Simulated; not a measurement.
## The silicene monolayer under a gate

Aim: charge, voltage and capacitance of the silicene monolayer in a field-effect set-up.

Method: plane-wave DFT, PBE-D3(BJ), built-in PAW.

### Step 1. Set-up

The cell holds 2 atoms: 2 Si. Cell: a = 3.870 Å, b = 3.870 Å, c = 31.950 Å, α = 90.0°, β = 90.0°, γ = 120.0°. Vacuum lies along c.

### Step 2. Relaxing the slab

The starting cell is a guess, so the in-plane lattice and the atoms are relaxed first, with the slab cut off from its images along the normal.

Input file input.yaml:

```yaml
crystal:
  lattice:
    - [3.87, 0.0, 0.0]
    - [-1.935, 3.3515183126, 0.0]
    - [0.0, 0.0, 31.9500000018]
  atoms:
    - { symbol: Si, position: [0.6666666667, 0.3333333333, 0.4929577465] }
    - { symbol: Si, position: [0.3333333333, 0.6666666667, 0.5070422535] }
  periodic: [true, true, false]
kpoints:
  mp_grid: { grid: [12, 12, 1] }
hamiltonian:
  xc: pbe
  dispersion: d3bj
scf:
  occupations: { method: fermi_dirac, width: 0.05 }
  convergence: { dr2_threshold: 1.0e-09 }
relax:
  f_tol: 0.004
  max_steps: 90
  cell: {}
output:
  write_potential: true
  write_density: true
  volumetric_format: npy
```

Command:

```sh
$ dft run input.yaml --threads 4 --pin off --max-ram 8192MiB --backend cpu --events-out ev --progress --plain --runs-dir out
```

Numbers of over 12 decimals in the logs are rounded to 6 here.

The program printed:

```text
Warning: relax.cell: scf.convergence.dr2_threshold = 1e-9 eV is looser than the 1.83145990293e-10 eV advised for a relaxation that steers and ends on the stress (1e-10 eV for each atom of the cell: 2, times the square of relax.cell.stress_2d_tol = 0.05 N/m over 10.4 Å (the atoms' height at the walk's start and 5 Å past either face), 4.785e-2 GPa, over a crystal's default 0.05). What an SCF threshold leaves in a stress goes as its square root, and in the free energy as the threshold itself, and one threshold admits the most on a small cell: [figures from the program's tests cut] Set scf.convergence.dr2_threshold to 1.83145990293e-10 eV or tighter. [rest of the remark cut]
Engine: dft, aarch64-unknown-linux-gnu
Pseudopotentials: kind: paw
Pseudopotential: Si, paw, valence charge 4, recommended cutoff 420 eV (normal), Si.paw
Functional definition: PBE
  parameter kappa = 0.804
  parameter beta = 0.066725
  exchange = pbe_x(kappa = kappa, mu = beta*pi^2/3)
  correlation = pbe_c(beta = beta)
Crystal: 2 atoms, lattice volume = 414.404 Å³
Basis set: ecut = 420 eV, 8159 PW (Γ), exchange–correlation on 54×54×432 points (8 copies of the dense FFT grid, shifted against one another)
Bands: 8, of which v1, the nominal top of the filled ones, is band 4 counted from 1 (3 counted from 0)
Symmetry: 12 space group operations
Space group: P-3m1 (ITA 164), of the structure as read, at distance tolerance 7.5e-5 Å
k-points: 19 of 144
Non-local potential: Si, projectors of the file, l = 0: 2, l = 1: 2, l = 2: 2
PAW form: soft (Blöchl's): semilocal exchange-correlation on the pseudo side does not see the compensation charge
PAW one-centre angular grid: Si, 110 points (default); XC on 64 Gauss nodes
Initial density: superposition of atomic densities (neutral atoms: chi_scale 0, normalization atom), corrected by the library's trained network
Initial wavefunctions: pseudopotential atomic-orbital guess
Functional: x = pbe(κ = 0.804, μ = 0.219515), c = pbe(β = 0.066725)
SCF iter   1: F=—  HF=-1270.712346 eV  |F-HF|=—  |Δ(HF+E_count)|=         —  Δρ=5.60e-4  dr2=1.87e-3  ethr=1.77e-3  ⟨swp⟩=11.7  Hψ=2131  notcnv=0
preconditioner: auto → LDOS  [metal: Δε(μ)=0.000 eV  Ē_g=8.391 eV  σ=0.050 eV  W_gap=0.00  n_scr=14 (ndim 8)  ℏωp=5.2 eV  f_vac=0.827  D(μ)=0.28/eV (n_scr^D=2)  β→1.0]
SCF iter   2: F=—  HF=-1270.716991 eV  |F-HF|=—  |Δ(HF+E_count)|=   4.65e-3  Δρ=1.15e-4  dr2=5.91e-5  ethr=2.33e-5  ⟨swp⟩=4.0  Hψ=541  notcnv=0
SCF iter   3: F=—  HF=-1270.716998 eV  |F-HF|=—  |Δ(HF+E_count)|=   6.63e-6  Δρ=1.41e-5  dr2=9.76e-7  ethr=7.39e-7  ⟨swp⟩=2.8  Hψ=265  notcnv=0
SCF iter   4: F=—  HF=-1270.717015 eV  |F-HF|=—  |Δ(HF+E_count)|=   1.68e-5  Δρ=4.73e-6  dr2=1.19e-7  ethr=1.22e-8  ⟨swp⟩=3.3  Hψ=297  notcnv=0
SCF iter   5: F=—  HF=-1270.717015 eV  |F-HF|=—  |Δ(HF+E_count)|=   1.27e-7  Δρ=6.76e-7  dr2=1.59e-9  ethr=1.49e-9  ⟨swp⟩=2.9  Hψ=239  notcnv=0
SCF iter   6: F=-1270.717015 eV  HF=-1270.717015 eV  |F-HF|=1.01e-9  |Δ(HF+E_count)|=   1.96e-8  Δρ=6.89e-8  dr2=2.22e-11  ethr=1.25e-11  ⟨swp⟩=12.2  Hψ=1130  notcnv=0
SCF 1 converged in 6 iterations: F = -1270.717015 eV  dr2 = 2.22e-11
  greatest PAW one-centre occupation: 0.650 electrons in one spin orbital (limit 2), on the Si atom at site 1 (counted from 0), in its partial waves of l = 0
relax step   1: F+E_penalty+E_count = -1270.71701496 eV  Δ(F+E_penalty+E_count) = +0.000e0 eV  max|allowed force component| = 6.423e-4 eV/Å  Δτ_max = 0.0000 Å  P = -0.512 N/m  Ω = 414.404 Å³  fix = [c, alpha, beta]  reactions: c -0.000 N/m  (6 SCF iters, accepted)
Crystal: 2 atoms, lattice volume = 411.780 Å³
Basis set: ecut = 420 eV, 8099 PW (Γ), exchange–correlation on 54×54×432 points (8 copies of the dense FFT grid, shifted against one another)
Initial density: handed on by an earlier stage of this run
Initial wavefunctions: those handed on with the density
iter 1 solved again at ethr=4.16e-6 eV; its pass at ethr=3.10e-3 eV (dr2=3.33e-4 eV) is discarded
SCF iter   1: F=—  HF=-1270.719105 eV  |F-HF|=—  |Δ(HF+E_count)|=         —  Δρ=1.93e-4  dr2=3.53e-4  ethr=4.16e-6  ⟨swp⟩=3.3  Hψ=1733  notcnv=0
preconditioner: auto → LDOS  [insulator: Δε(μ)=0.559 eV  Ē_g=8.430 eV  σ=0.050 eV  W_gap=0.50  n_scr=14 (ndim 8)  ℏωp=5.2 eV  f_vac=0.813  D(μ)=0.28/eV (n_scr^D=2)  ε∞_Penn≈1.4  β→1.0]
SCF iter   2: F=—  HF=-1270.718969 eV  |F-HF|=—  |Δ(HF+E_count)|=   1.36e-4  Δρ=9.64e-5  dr2=7.15e-5  ethr=4.16e-6  ⟨swp⟩=2.1  Hψ=250  notcnv=0
SCF iter   3: F=—  HF=-1270.718943 eV  |F-HF|=—  |Δ(HF+E_count)|=   2.57e-5  Δρ=6.16e-6  dr2=2.24e-7  ethr=8.93e-7  ⟨swp⟩=2.7  Hψ=261  notcnv=0
SCF iter   4: F=—  HF=-1270.718958 eV  |F-HF|=—  |Δ(HF+E_count)|=   1.51e-5  Δρ=8.88e-7  dr2=2.60e-9  ethr=2.80e-9  ⟨swp⟩=3.3  Hψ=299  notcnv=0
SCF iter   5: F=-1270.718958 eV  HF=-1270.718958 eV  |F-HF|=2.39e-9  |Δ(HF+E_count)|=   4.16e-8  Δρ=1.97e-7  dr2=9.88e-11  ethr=1.25e-11  ⟨swp⟩=11.9  Hψ=1050  notcnv=0
SCF 2 converged in 5 iterations: F = -1270.718958 eV  dr2 = 9.88e-11
  greatest PAW one-centre occupation: 0.651 electrons in one spin orbital (limit 2), on the Si atom at site 1 (counted from 0), in its partial waves of l = 0
relax step   2: F+E_penalty+E_count = -1270.71895806 eV  Δ(F+E_penalty+E_count) = -1.943e-3 eV  max|allowed force component| = 4.359e-3 eV/Å  Δτ_max = 0.0051 Å  P = -0.221 N/m  Ω = 411.780 Å³  energy of the carried Pulay correction = +3.812e-5 eV  fix = [c, alpha, beta]  reactions: c -0.000 N/m  (5 SCF iters, accepted)
Crystal: 2 atoms, lattice volume = 409.654 Å³
Basis set: ecut = 420 eV, 7967 PW (Γ), exchange–correlation on 54×54×432 points (8 copies of the dense FFT grid, shifted against one another)
iter 1 solved again at ethr=3.09e-6 eV; its pass at ethr=3.10e-3 eV (dr2=2.48e-4 eV) is discarded
SCF iter   1: F=—  HF=-1270.719571 eV  |F-HF|=—  |Δ(HF+E_count)|=         —  Δρ=1.63e-4  dr2=2.58e-4  ethr=3.09e-6  ⟨swp⟩=3.5  Hψ=1751  notcnv=0
preconditioner: auto → LDOS  [insulator: Δε(μ)=0.561 eV  Ē_g=8.439 eV  σ=0.050 eV  W_gap=0.50  n_scr=14 (ndim 8)  ℏωp=5.2 eV  f_vac=0.813  D(μ)=0.28/eV (n_scr^D=2)  ε∞_Penn≈1.4  β→1.0]
SCF iter   2: F=—  HF=-1270.719472 eV  |F-HF|=—  |Δ(HF+E_count)|=   9.89e-5  Δρ=8.22e-5  dr2=5.19e-5  ethr=3.09e-6  ⟨swp⟩=2.2  Hψ=248  notcnv=0
SCF iter   3: F=—  HF=-1270.719458 eV  |F-HF|=—  |Δ(HF+E_count)|=   1.40e-5  Δρ=5.80e-6  dr2=1.86e-7  ethr=6.49e-7  ⟨swp⟩=2.7  Hψ=264  notcnv=0
SCF iter   4: F=—  HF=-1270.719474 eV  |F-HF|=—  |Δ(HF+E_count)|=   1.57e-5  Δρ=7.88e-7  dr2=1.31e-9  ethr=2.32e-9  ⟨swp⟩=3.4  Hψ=296  notcnv=0
SCF iter   5: F=-1270.719474 eV  HF=-1270.719474 eV  |F-HF|=2.31e-9  |Δ(HF+E_count)|=   3.43e-8  Δρ=2.00e-7  dr2=1.19e-10  ethr=1.25e-11  ⟨swp⟩=11.5  Hψ=1001  notcnv=0
SCF 3 converged in 5 iterations: F = -1270.719474 eV  dr2 = 1.19e-10
  greatest PAW one-centre occupation: 0.652 electrons in one spin orbital (limit 2), on the Si atom at site 1 (counted from 0), in its partial waves of l = 0
relax step   3: F+E_penalty+E_count = -1270.71947416 eV  Δ(F+E_penalty+E_count) = -5.161e-4 eV  max|allowed force component| = 1.566e-3 eV/Å  Δτ_max = 0.0058 Å  P = +0.004 N/m  Ω = 409.654 Å³  energy of the carried Pulay correction = +6.918e-5 eV  fix = [c, alpha, beta]  reactions: c +0.000 N/m  (5 SCF iters, accepted)
Initial wavefunctions: pseudopotential atomic-orbital guess (no wavefunctions were taken with the density)
iter 1 solved again at ethr=5.76e-7 eV; its pass at ethr=3.10e-3 eV (dr2=4.61e-5 eV) is discarded
SCF iter   1: F=—  HF=-1270.719400 eV  |F-HF|=—  |Δ(HF+E_count)|=         —  Δρ=2.54e-6  dr2=2.83e-9  ethr=5.76e-7  ⟨swp⟩=4.7  Hψ=2750  notcnv=0
eigensolver tolerance schedule: the retry pair's looser diagonalisation over-reported the residual by 16273.36 of it (diagonalisation noise at an unbounded share of the residual, at the tolerance the schedule requests for it); recorded, not acted on — ethr = c·dr2/N_el stays at c = 1.0e-1
preconditioner: auto → LDOS  [insulator: Δε(μ)=0.561 eV  Ē_g=8.431 eV  σ=0.050 eV  W_gap=0.50  n_scr=14 (ndim 8)  ℏωp=5.2 eV  f_vac=0.814  D(μ)=0.28/eV (n_scr^D=2)  ε∞_Penn≈1.4  β→1.0]
SCF iter   2: F=—  HF=-1270.719411 eV  |F-HF|=—  |Δ(HF+E_count)|=   1.16e-5  Δρ=5.76e-7  dr2=9.89e-10  ethr=1.25e-11  ⟨swp⟩=15.5  Hψ=1741  notcnv=0
SCF iter   3: F=-1270.719411 eV  HF=-1270.719411 eV  |F-HF|=2.05e-10  |Δ(HF+E_count)|=  6.94e-10  Δρ=1.76e-7  dr2=4.60e-11  ethr=1.24e-11  ⟨swp⟩=7.8  Hψ=912  notcnv=0
SCF 4 converged in 3 iterations: F = -1270.719411 eV  dr2 = 4.60e-11
relax step   4: F+E_penalty+E_count = -1270.71941117 eV  Δ(F+E_penalty+E_count) = +6.299e-5 eV  max|allowed force component| = 1.588e-3 eV/Å  Δτ_max = 0.0000 Å  P = +0.003 N/m  Ω = 409.654 Å³  fix = [c, alpha, beta]  reactions: c +0.000 N/m  stress off target by 2.93e-3 N/m on what of the cell is left free  SCF on the basis re-selected at this cell (its energy is not comparable with the rows above)  (3 SCF iters)
basis re-selected at this cell: Δ(F+E_penalty+E_count) = +6.299e-5 eV, ΔP = -0.001 N/m vs the last step (what re-selecting the basis moved, of the pressure what is left beyond the Pulay correction that the steps carried, after the strain that the cell walked since its last selection, with what the two solves' SCF thresholds leave and, on support functions, any second-order correction that the steps lacked; it is no m [...]
SCF converged after 3 iterations
Free energy (F): -1270.719411 eV
Harris-Foulkes:  -1270.719411 eV  (|F-HF|=2.05e-10)
Internal energy: -1270.717481 eV  (E = F + TS)
E sigma→0 (E₀):  -1270.718446 eV
Entropy (-TS):   -0.001930 eV (-0.965 meV/atom)
Fermi energy:    -4.590182 eV
--- Per-component energies (eV) ---
  E_band       = -76.179908
  E_kinetic    = 77.955567
  E_local      = -3320.289324  (includes V_loc(G=0)·N_el)
  E_nonlocal   = 52.457738
  E_hartree    = 1604.715852
  E_xc         = -108.629152
  E_vxc        = -91.002404  (∫ρ·V_xc dr)
  E_paw        = -1025.356004  (= ΣΔE_a)
  E_vpaw       = -4.733186  (= ΣTr[D̂ρ^β])
  E_aug_tail   = 0.000013  (compensation charges beyond the density's cutoff)
  E_ewald      = 1448.808911
  E_disp       = -0.381082  (pairwise vdW)
  E_smearing   = -0.001930  (= −TS)
  E_closure    = 0.000000  (closes the sum)
  Σ components = -1270.719411   (vs F -1270.719411, Δ=0.00e0)
--- Forces (eV/Å), atoms counted from 1 ---
  atom   1  Si    -0.00000000     0.00000000    -0.00158769
  atom   2  Si    -0.00000000    -0.00000000     0.00158769
  max |Σ_I F_I| component: 3.70e-17 eV/Å
--- 2D stress c σ (N/m, compression-positive) ---
        0.002930      -0.000000      -0.000000
        0.000000       0.002930      -0.000000
       -0.000000      -0.000000       0.000000
  P = ½ c Tr σ = 0.0029 N/m
--- Band table (eV; the first three rows and the last of 19) ---
  k-point 0: bands = ["-15.7036", "-7.7922", "-5.7868", "-5.7868", "-2.5516", "-2.0661", "-1.5564", "-1.5564"]
  k-point 1: bands = ["-15.6217", "-7.7345", "-6.3937", "-5.9336", "-2.1779", "-2.0101", "-1.4542", "-1.2525"]
  k-point 2: bands = ["-15.3776", "-7.8719", "-7.2439", "-6.2699", "-2.4059", "-1.8816", "-0.4514", "-0.3563"]
  k-point 18: bands = ["-12.4104", "-12.4104", "-9.0625", "-4.5902", "-4.5902", "-0.5997", "1.1305", "1.6197"]
  the weakly bound empty levels are not read free of the cell's end (no_gap_told)
--- Relaxed structure (3 steps of the walk, 3 accepted, 1 SCFs on fresh bases) ---
  F+E_penalty+E_count = -1270.71941117 eV   max|allowed force component| = 1.588e-3 eV/Å   (the final SCF, on the basis selected at the relaxed cell)
  cell:  # Å, volume = 409.6536 Å³
    - [3.847757, 0, 0]
    - [-1.923879, 3.332255, 0]
    - [0, 0, 31.9500000018]
  atoms:
    - { symbol: Si, position: [0.666667, 0.333333, 0.492615] }
    - { symbol: Si, position: [0.333333, 0.666667, 0.507385] }
```

Run time: 9.5 s. Hardware: 4 threads of Arm Neoverse N1, shared host; peak memory 0.61 GiB.

Relaxation path:

```tsv
step	energy less that of the first step (eV)	largest force component (eV/Å)	volume (Å³)
1	0.0000	0.0006	414.40
2	-0.0019	0.0044	411.78
3	-0.0025	0.0016	409.65
4*	-0.0024	0.0016	409.65
```

Relaxation steps marked * repeat the geometry before them on a plane-wave basis chosen anew for their cell, so energy and pressure can jump there.

The run keeps the 12 symmetry operations that it works with, so distortions that break them were not tested.

```tsv
cell as run	before	after	change
a (Å)	3.870	3.848	-0.6 %
b (Å)	3.870	3.848	-0.6 %
```

The atoms that moved most (Å, along periodic axes as changes of fractional coordinates times the final cell, across vacuum about the mean position):

```tsv
atom	dx	dy	dz	length
Si1	0.000	0.000	-0.011	0.011
Si2	0.000	0.000	0.011	0.011
```

Final coordinates:

```xyz
2
Lattice="3.8478 0.0000 0.0000 -1.9239 3.3323 0.0000 0.0000 0.0000 31.9500" Properties=species:S:1:pos:R:3
Si    1.9239    1.1108   15.7390
Si    0.0000    2.2215   16.2110
```

Numbers from this step:

* energy at zero smearing: -1270.7184 eV

The lattice constant a goes from 3.870 to 3.848 Å.

(Part 1 of 3 ends here.)

[Logs are printed without paths, hosts, clocks, repeated set-up lines and the standing remarks that a program may print on its own settings, such as how far it seeks lower states.]

[Hosts, paths, dates, database ids (printed as entryN), source tags and the programs' standing remarks are cut or masked in the printed files.]

[Maps of the electrostatic potential energy from the program leave out the sawtooth potential of an applied field or a dipole correction, so their vacuum need not be flat; planar profiles and work functions include it.]
